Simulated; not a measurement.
# the C face of 3C-SiC(111): modes of surface species, part 2 of 2

Aim: bond lengths and vibrational modes of species bound on the C face of 3C-SiC(111).

DFT PBE, scalar-relativistic, plane waves, PAW; PAW set soft_1.

So far. Step 2 (Relaxation of the host): The forces vanish by symmetry. Step 3 (Letting the atoms settle: NH2): The largest force component left on a free atom is 1.9 meV/Å.

**4. Modes of the chosen sites: NH2**

Only 8 sites are displaced (3 C, 2 Si, 1 N and 2 H), with their periodic images, and all others stay at rest. This gives the modes that are localised on these sites for less work than the whole matrix.

Contents of input.yaml:

```yaml
crystal:
  lattice:
    - [3.0968445595, 0.0, 0.0]
    - [-1.5484222797, 2.6819455999, 0.0]
    - [0.0, 0.0, 52.027524349]
  atoms:
    - { symbol: Si, position: [0.0, 0.0, 0.1731725443] }
    - { symbol: C, position: [0.333333, 0.666667, 0.1853225268] }
    - { symbol: Si, position: [0.333319929, 0.6665588621, 0.2217352893] }
    - { symbol: C, position: [0.6666516411, 0.3332043951, 0.2338773346] }
    - { symbol: Si, position: [0.6665978195, 0.3330641234, 0.2703273961] }
    - { symbol: C, position: [-7.4151e-05, -0.0002956913, 0.28248674] }
    - { symbol: Si, position: [-0.0002423966, -0.0002868869, 0.318933822] }
    - { symbol: C, position: [0.3331528113, 0.6665706189, 0.3310633842] }
    - { symbol: Si, position: [0.3252098285, 0.6513839432, 0.367484268] }
    - { symbol: C, position: [0.6586839615, 0.3187423563, 0.3800145028] }
    - { symbol: H, position: [0.0, 0.0, 0.1444709557] }
    - { symbol: "N", position: [0.6372061105, 0.3385132398, 0.4091731706] }
    - { symbol: H, position: [0.9411856056, 0.6638344298, 0.4151727731] }
    - { symbol: H, position: [0.7023948537, 0.0737482201, 0.4168455438] }
  periodic: [true, true, false]
kpoints:
  mp_grid: { grid: [10, 10, 1] }
hamiltonian:
  xc: pbe
  pseudopotentials: { kind: paw, paw: { folder: soft_1 } }
scf:
  occupations: { method: gaussian, width: 0.03 }
output:
  eigenvalues: true
phonons:
  method: fd
  supercell: [1, 1, 1]
  displaced_sites: [5, 6, 7, 8, 9, 11, 12, 13]
  rigid_motions: translations
```

Launch:

```bash
$ dft run input.yaml --threads 8 --pin off --max-ram 20480MiB --backend cpu --events-out ev --progress --plain --runs-dir out
```

Numbers of over 12 decimals in the logs are rounded to 6 here.

Output:

```text
[...]
Crystal: 14 atoms, lattice volume = 432.118 Å³
Basis set: ecut = 420 eV, 8417 PW (Γ), exchange–correlation on 48×48×720 points (8 copies of the dense FFT grid, shifted against one another)
Bands: 38, of which v1, the nominal top of the filled ones, is band 24 counted from 1 (23 counted from 0)
Symmetry: 1 space group operations
k-points: 52 of 100 (time reversal used)
[...]
SCF iter   1: F=—  HF=-4876.989913 eV  |F-HF|=—  |Δ(HF+E_count)|=         —  Δρ=7.95e-2  dr2=3.23e1  ethr=3.10e-3  ⟨swp⟩=13.0  Hψ=17537  notcnv=0  defer=61
[...]
SCF iter  15: F=-4867.000004 eV  HF=-4867.000004 eV  |F-HF|=4.81e-10  |Δ(HF+E_count)|=   8.16e-9  Δρ=9.42e-8  dr2=4.68e-11  ethr=1.00e-12  ⟨swp⟩=39.5  Hψ=25249  notcnv=0
SCF 1 converged in 15 iterations: F = -4867.000004 eV  dr2 = 4.68e-11
[...]
SCF iter   8: F=-4866.999940 eV  HF=-4866.999940 eV  |F-HF|=1.36e-11  |Δ(HF+E_count)|=  9.09e-13  Δρ=3.47e-8  dr2=4.44e-12  ethr=1.00e-12  ⟨swp⟩=8.9  Hψ=12365  notcnv=0
SCF 2 converged in 8 iterations: F = -4866.999940 eV  dr2 = 4.44e-12
[...]
SCF iter   7: F=-4866.999941 eV  HF=-4866.999941 eV  |F-HF|=6.00e-11  |Δ(HF+E_count)|=  8.37e-11  Δρ=3.54e-8  dr2=4.24e-12  ethr=1.00e-12  ⟨swp⟩=8.3  Hψ=12023  notcnv=0
SCF 3 converged in 7 iterations: F = -4866.999941 eV  dr2 = 4.24e-12
[...]
SCF iter   9: F=-4866.999941 eV  HF=-4866.999941 eV  |F-HF|=2.91e-11  |Δ(HF+E_count)|=  4.91e-11  Δρ=1.03e-8  dr2=5.75e-13  ethr=1.00e-12  ⟨swp⟩=8.9  Hψ=10952  notcnv=0
SCF 4 converged in 9 iterations: F = -4866.999941 eV  dr2 = 5.75e-13
[...]
SCF iter   7: F=-4866.999942 eV  HF=-4866.999942 eV  |F-HF|=1.46e-11  |Δ(HF+E_count)|=  8.09e-11  Δρ=3.39e-8  dr2=3.70e-12  ethr=1.00e-12  ⟨swp⟩=8.3  Hψ=11944  notcnv=0
SCF 5 converged in 7 iterations: F = -4866.999942 eV  dr2 = 3.70e-12
[...]
SCF iter  10: F=-4866.999896 eV  HF=-4866.999896 eV  |F-HF|=1.16e-10  |Δ(HF+E_count)|=  8.37e-11  Δρ=1.65e-8  dr2=2.21e-12  ethr=1.00e-12  ⟨swp⟩=8.5  Hψ=9938  notcnv=0
SCF 6 converged in 10 iterations: F = -4866.999896 eV  dr2 = 2.21e-12
[...]
SCF iter   7: F=-4866.999897 eV  HF=-4866.999897 eV  |F-HF|=2.73e-11  |Δ(HF+E_count)|=  1.82e-11  Δρ=1.47e-8  dr2=1.22e-12  ethr=1.00e-12  ⟨swp⟩=9.0  Hψ=11065  notcnv=0
SCF 7 converged in 7 iterations: F = -4866.999897 eV  dr2 = 1.22e-12
[...]
SCF iter   8: F=-4866.999945 eV  HF=-4866.999945 eV  |F-HF|=1.31e-10  |Δ(HF+E_count)|=  1.42e-10  Δρ=3.11e-8  dr2=4.99e-12  ethr=1.00e-12  ⟨swp⟩=8.8  Hψ=12246  notcnv=0
SCF 8 converged in 8 iterations: F = -4866.999945 eV  dr2 = 4.99e-12
[...]
SCF iter   7: F=-4866.999946 eV  HF=-4866.999946 eV  |F-HF|=4.37e-11  |Δ(HF+E_count)|=  4.18e-11  Δρ=3.47e-8  dr2=4.85e-12  ethr=1.00e-12  ⟨swp⟩=9.0  Hψ=10954  notcnv=0
SCF 9 converged in 7 iterations: F = -4866.999946 eV  dr2 = 4.85e-12
[...]
SCF 10 converged in 9 iterations: F = -4866.999948 eV  dr2 = 5.10e-12
[...]
SCF 11 converged in 7 iterations: F = -4866.999943 eV  dr2 = 5.21e-12
[...]
SCF 12 converged in 10 iterations: F = -4866.999915 eV  dr2 = 1.00e-12
[...]
SCF 13 converged in 7 iterations: F = -4866.999915 eV  dr2 = 1.73e-12
[...]
SCF 14 converged in 10 iterations: F = -4866.999916 eV  dr2 = 3.80e-13
[...]
SCF 15 converged in 7 iterations: F = -4866.999922 eV  dr2 = 1.32e-12
[...]
SCF 16 converged in 9 iterations: F = -4866.999840 eV  dr2 = 3.35e-12
[...]
SCF 17 converged in 7 iterations: F = -4866.999831 eV  dr2 = 1.36e-12
[...]
SCF 18 converged in 9 iterations: F = -4866.999892 eV  dr2 = 5.56e-12
[...]
SCF 19 converged in 7 iterations: F = -4866.999895 eV  dr2 = 1.37e-12
[...]
SCF 20 converged in 9 iterations: F = -4866.999944 eV  dr2 = 2.61e-12
[...]
SCF 21 converged in 7 iterations: F = -4866.999944 eV  dr2 = 1.68e-12
[...]
SCF 22 converged in 9 iterations: F = -4866.999937 eV  dr2 = 1.89e-12
[...]
SCF 23 converged in 6 iterations: F = -4866.999939 eV  dr2 = 5.52e-12
[...]
SCF 24 converged in 9 iterations: F = -4866.999909 eV  dr2 = 5.66e-12
[...]
SCF 25 converged in 7 iterations: F = -4866.999908 eV  dr2 = 9.48e-13
[...]
SCF 26 converged in 9 iterations: F = -4866.999957 eV  dr2 = 4.49e-12
[...]
SCF 27 converged in 6 iterations: F = -4866.999953 eV  dr2 = 4.40e-12
[...]
SCF 28 converged in 9 iterations: F = -4866.999931 eV  dr2 = 5.30e-12
[...]
SCF 29 converged in 7 iterations: F = -4866.999933 eV  dr2 = 3.06e-12
[...]
SCF 30 converged in 9 iterations: F = -4866.999972 eV  dr2 = 3.82e-12
[...]
SCF 31 converged in 6 iterations: F = -4866.999969 eV  dr2 = 4.22e-12
[...]
SCF 32 converged in 9 iterations: F = -4866.999974 eV  dr2 = 2.29e-12
[...]
SCF 33 converged in 6 iterations: F = -4866.999975 eV  dr2 = 3.62e-12
[...]
SCF 34 converged in 9 iterations: F = -4866.999910 eV  dr2 = 5.67e-12
[...]
SCF 35 converged in 7 iterations: F = -4866.999912 eV  dr2 = 2.26e-12
[...]
SCF 36 converged in 9 iterations: F = -4866.999976 eV  dr2 = 2.56e-12
[...]
SCF 37 converged in 6 iterations: F = -4866.999977 eV  dr2 = 5.79e-12
[...]
SCF 38 converged in 8 iterations: F = -4866.999946 eV  dr2 = 1.47e-12
[...]
SCF 39 converged in 7 iterations: F = -4866.999943 eV  dr2 = 2.11e-12
[...]
SCF iter   8: F=-4866.999942 eV  HF=-4866.999942 eV  |F-HF|=7.28e-11  |Δ(HF+E_count)|=  3.73e-11  Δρ=2.23e-8  dr2=1.83e-12  ethr=1.00e-12  ⟨swp⟩=8.3  Hψ=11938  notcnv=0
SCF 40 converged in 8 iterations: F = -4866.999942 eV  dr2 = 1.83e-12
[...]
SCF iter   7: F=-4866.999946 eV  HF=-4866.999946 eV  |F-HF|=7.28e-11  |Δ(HF+E_count)|=  4.91e-11  Δρ=2.33e-8  dr2=1.86e-12  ethr=1.00e-12  ⟨swp⟩=9.0  Hψ=11082  notcnv=0
SCF 41 converged in 7 iterations: F = -4866.999946 eV  dr2 = 1.86e-12
[...]
SCF iter  10: F=-4866.999903 eV  HF=-4866.999903 eV  |F-HF|=5.91e-11  |Δ(HF+E_count)|=  4.18e-11  Δρ=1.54e-8  dr2=1.11e-12  ethr=1.00e-12  ⟨swp⟩=8.0  Hψ=9574  notcnv=0
SCF 42 converged in 10 iterations: F = -4866.999903 eV  dr2 = 1.11e-12
[...]
SCF iter   7: F=-4866.999902 eV  HF=-4866.999902 eV  |F-HF|=1.76e-10  |Δ(HF+E_count)|=  9.09e-13  Δρ=2.51e-8  dr2=1.45e-12  ethr=1.00e-12  ⟨swp⟩=9.1  Hψ=11318  notcnv=0
SCF 43 converged in 7 iterations: F = -4866.999902 eV  dr2 = 1.45e-12
[...]
SCF iter   9: F=-4866.999945 eV  HF=-4866.999945 eV  |F-HF|=2.06e-10  |Δ(HF+E_count)|=  5.46e-12  Δρ=1.07e-8  dr2=6.12e-13  ethr=1.00e-12  ⟨swp⟩=7.6  Hψ=9113  notcnv=0
SCF 44 converged in 9 iterations: F = -4866.999945 eV  dr2 = 6.12e-13
[...]
SCF iter   7: F=-4866.999945 eV  HF=-4866.999945 eV  |F-HF|=7.46e-11  |Δ(HF+E_count)|=  3.27e-11  Δρ=2.13e-8  dr2=1.99e-12  ethr=1.00e-12  ⟨swp⟩=9.0  Hψ=11092  notcnv=0
SCF 45 converged in 7 iterations: F = -4866.999945 eV  dr2 = 1.99e-12
[...]
SCF iter   9: F=-4866.999946 eV  HF=-4866.999946 eV  |F-HF|=1.46e-11  |Δ(HF+E_count)|=  9.09e-12  Δρ=1.08e-8  dr2=5.16e-13  ethr=1.00e-12  ⟨swp⟩=7.5  Hψ=9153  notcnv=0
SCF 46 converged in 9 iterations: F = -4866.999946 eV  dr2 = 5.16e-13
[...]
SCF iter   7: F=-4866.999944 eV  HF=-4866.999944 eV  |F-HF|=1.60e-10  |Δ(HF+E_count)|=  5.82e-11  Δρ=2.21e-8  dr2=2.23e-12  ethr=1.00e-12  ⟨swp⟩=9.0  Hψ=11011  notcnv=0
SCF 47 converged in 7 iterations: F = -4866.999944 eV  dr2 = 2.23e-12
[...]
SCF iter   9: F=-4866.999916 eV  HF=-4866.999916 eV  |F-HF|=4.46e-11  |Δ(HF+E_count)|=  6.46e-11  Δρ=3.50e-8  dr2=5.35e-12  ethr=1.00e-12  ⟨swp⟩=9.2  Hψ=11446  notcnv=0
SCF 48 converged in 9 iterations: F = -4866.999916 eV  dr2 = 5.35e-12
[...]
SCF iter   7: F=-4866.999915 eV  HF=-4866.999915 eV  |F-HF|=1.36e-11  |Δ(HF+E_count)|=  8.37e-11  Δρ=2.95e-8  dr2=2.71e-12  ethr=1.00e-12  ⟨swp⟩=9.0  Hψ=11076  notcnv=0
SCF 49 converged in 7 iterations: F = -4866.999915 eV  dr2 = 2.71e-12
SCF converged after 15 iterations
Free energy (F): -4867.000004 eV
[...]
Internal energy: -4867.000004 eV  (E = F + TS)
E sigma→0 (E₀):  -4867.000004 eV
Fermi energy:    -3.749336 eV
[...]
--- Forces (eV/Å), atoms counted from 1 ---
  atom   1  Si    -0.00001020    -0.00003332     0.33426627
  atom   2  C      0.00043551    -0.00083757    -0.22103075
  atom   3  Si     0.00008033    -0.00021626     0.00004385
  atom   4  C     -0.00012602     0.00037361     0.00000075
  atom   5  Si     0.00002656    -0.00029445    -0.00006142
  atom   6  C      0.00002530     0.00027569     0.00021129
  atom   7  Si     0.00059762    -0.00072347     0.00014094
  atom   8  C     -0.00025604     0.00106391     0.00016785
  atom   9  Si    -0.00019116    -0.00012410    -0.00029698
  atom  10  C     -0.00012513    -0.00052734     0.00032164
  atom  11  H      0.00005898    -0.00008268    -0.11337365
  atom  12  N     -0.00124862     0.00191505    -0.00078531
  atom  13  H     -0.00010455    -0.00045151    -0.00014229
  atom  14  H      0.00083641    -0.00033777     0.00052962
  max |Σ_I F_I| component: 8.19e-6 eV/Å
--- Band table (eV; the first three rows and the last of 52) ---
  k-point 0: bands = [... 20 lower, -5.4598, -5.4346, -5.0883, -3.9662, -1.8181 (-1.8181°), -0.7165 (-0.7197°), -0.2860, -0.0061, ... 10 higher]
  k-point 1: bands = [... 20 lower, -5.8989, -5.6772, -5.5261, -4.1017, -1.5158 (-1.5158°), -0.4142 (-0.4202°), -0.1210, 0.2184, ... 10 higher]
  k-point 2: bands = [... 20 lower, -6.3198, -6.0602, -5.8376, -4.4281, -1.1151 (-1.1151°), -0.8572 (-0.8572°), -0.4902 (-0.4903°), -0.0843 (-0.0846°), ... 10 higher]
  k-point 51: bands = [... 20 lower, -7.2044, -6.7711, -6.6188, -5.6971, -3.5196, -2.5949, -1.6086, -0.8965, ... 10 higher]
  ° read free of the cell's end (the report's vacuum.weakly_bound_levels)
--- Phonons: 48 displaced members + reference (amplitude 0.0025 Å, Σ member SCF iterations 379) ---
  symmetry images taken by strict's conditions (phonons.symmetry_images: auto; settled by no image being taken that strict refuses)
  force constants formed among 8 of 14 sites (C 5, Si 6, C 7, Si 8, C 9, N 11, H 12, H 13); the other 6 at rest. The modes move the named sites alone.
  the frequencies, the zero-point energy and the sums are of the block with the acoustic sum rule laid on its rows. Row sums over every site: 2.7e-4 eV/Å² at the most
  transpose residual: 5.7e-4 eV/Å²
  largest component of a force at the reference: 1.9e-3 eV/Å on a named site, 3.3e-1 eV/Å on a site at rest
  frequencies among the named sites at Γ of the cell (cm⁻¹): 73.81 74.43 138.44 155.08 186.86 198.94 209.45 367.32 405.03 625.80 655.69 655.95 733.44 744.25 768.73 780.72 832.85 902.07 925.24 1086.59 1222.05 1617.30 3324.34 3459.75
  unstable modes among the named sites: 0
  frequencies as built, with no sum rule (cm⁻¹): 73.83 74.44 138.45 155.10 186.87 198.94 209.46 367.36 405.03 625.80 655.69 655.94 733.44 744.25 768.73 780.72 832.85 902.07 925.24 1086.60 1222.06 1617.31 3324.34 3459.75
  zero-point energy: 1.248778 eV/cell   skipped modes (ω ≤ 0): 0
  not written: the harmonic force-constant file, the file of eigenvectors (these modes' are written with the force constants), the density of states and the dispersion, which are of every site
```

It took 9.6 min on 8 threads of Intel Xeon at 2.70GHz, shared host; peak memory 1.7 GiB; 71 min of CPU time.

The other atoms of the cell are at rest; shares are of the kinetic energy, a minus sign marks an imaginary mode, and where like sites share a mode the one named is one choice of several. Modes of the displaced sites:

```csv
mode,frequency (cm⁻¹),share of C (%),share of Si (%),share of N (%),share of H (%),site with the largest share,its share (%)
1,73.8,24,49,23,3,Si9,37
2,74.4,23,48,24,4,Si9,36
3,138.4,27,45,24,3,Si9,34
4,155.1,8,23,51,18,N12,51
5,186.9,14,38,38,9,N12,38
6,198.9,27,67,4,2,Si7,48
7,209.4,22,56,15,7,Si9,29
8,367.3,0,1,10,88,H14,53
9,405.0,26,57,16,2,Si7,56
10,625.8,16,55,27,2,Si9,45
11,655.7,100,0,0,0,C6,99
12,656.0,100,0,0,0,C6,99
13,733.4,63,31,0,6,C10,44
14,744.2,70,29,0,1,C8,41
15,768.7,68,29,0,3,C8,52
16,780.7,68,29,0,3,C10,37
17,832.9,87,11,2,0,C6,67
18,902.1,64,13,17,7,C8,27
19,925.2,62,19,11,9,C8,28
20,1086.6,22,0,12,66,H14,42
21,1222.0,9,0,6,85,H13,63
22,1617.3,0,0,5,94,H14,48
23,3324.3,0,0,6,94,H13,88
24,3459.8,0,0,7,93,H14,88
```

The same force constants with another mass on the added atoms, against the natural mean mass; listed are the real modes with at least half of their motion on these atoms, followed through small steps of mass, less those that pass through avoided crossings, where the squared overlap of new and old mass-weighted patterns is under 0.8. Modes after a change of mass:

```csv
substitution,mode,frequency (cm⁻¹),after (cm⁻¹),ratio
15N,4,155.1,152.4,1.018
D for H,8,367.3,276.1,1.331
D for H,22,1617.3,1179.8,1.371
D for H,23,3324.3,2415.4,1.376
D for H,24,3459.8,2535.8,1.364
```

The highest mode of the block lies at 3459.8 cm⁻¹; the acoustic sum rule moved it by 0.0 cm⁻¹.

**5. Outcome**

| Quantity | Value |
| --- | --- |
| highest mode of the block of 8 sites, NH2 | 3459.8 cm⁻¹ |

In words: With NH2 the highest mode of the block lies at 3460 cm⁻¹, 93 % on H. With all atoms beyond the displaced ones at rest, modes that spread into the slab are only rough; stretches of light atoms, well above the modes of the substrate atoms, are the least affected. Periodic images of the cell move in phase at the zone centre, so coupling to the images is part of these frequencies. Modes of hydrogen are strongly anharmonic, so measured lines can lie well away from these harmonic values. These are harmonic frequencies at zero temperature: anharmonic shifts, linewidths and thermal expansion are left out.

[Logs are printed without paths, hosts, clocks, repeated set-up lines and the standing remarks that a program may print on its own settings, such as how far it seeks lower states.]

[Hosts, paths, dates, database ids (printed as entryN), source tags and the programs' standing remarks are cut or masked in the printed files.]
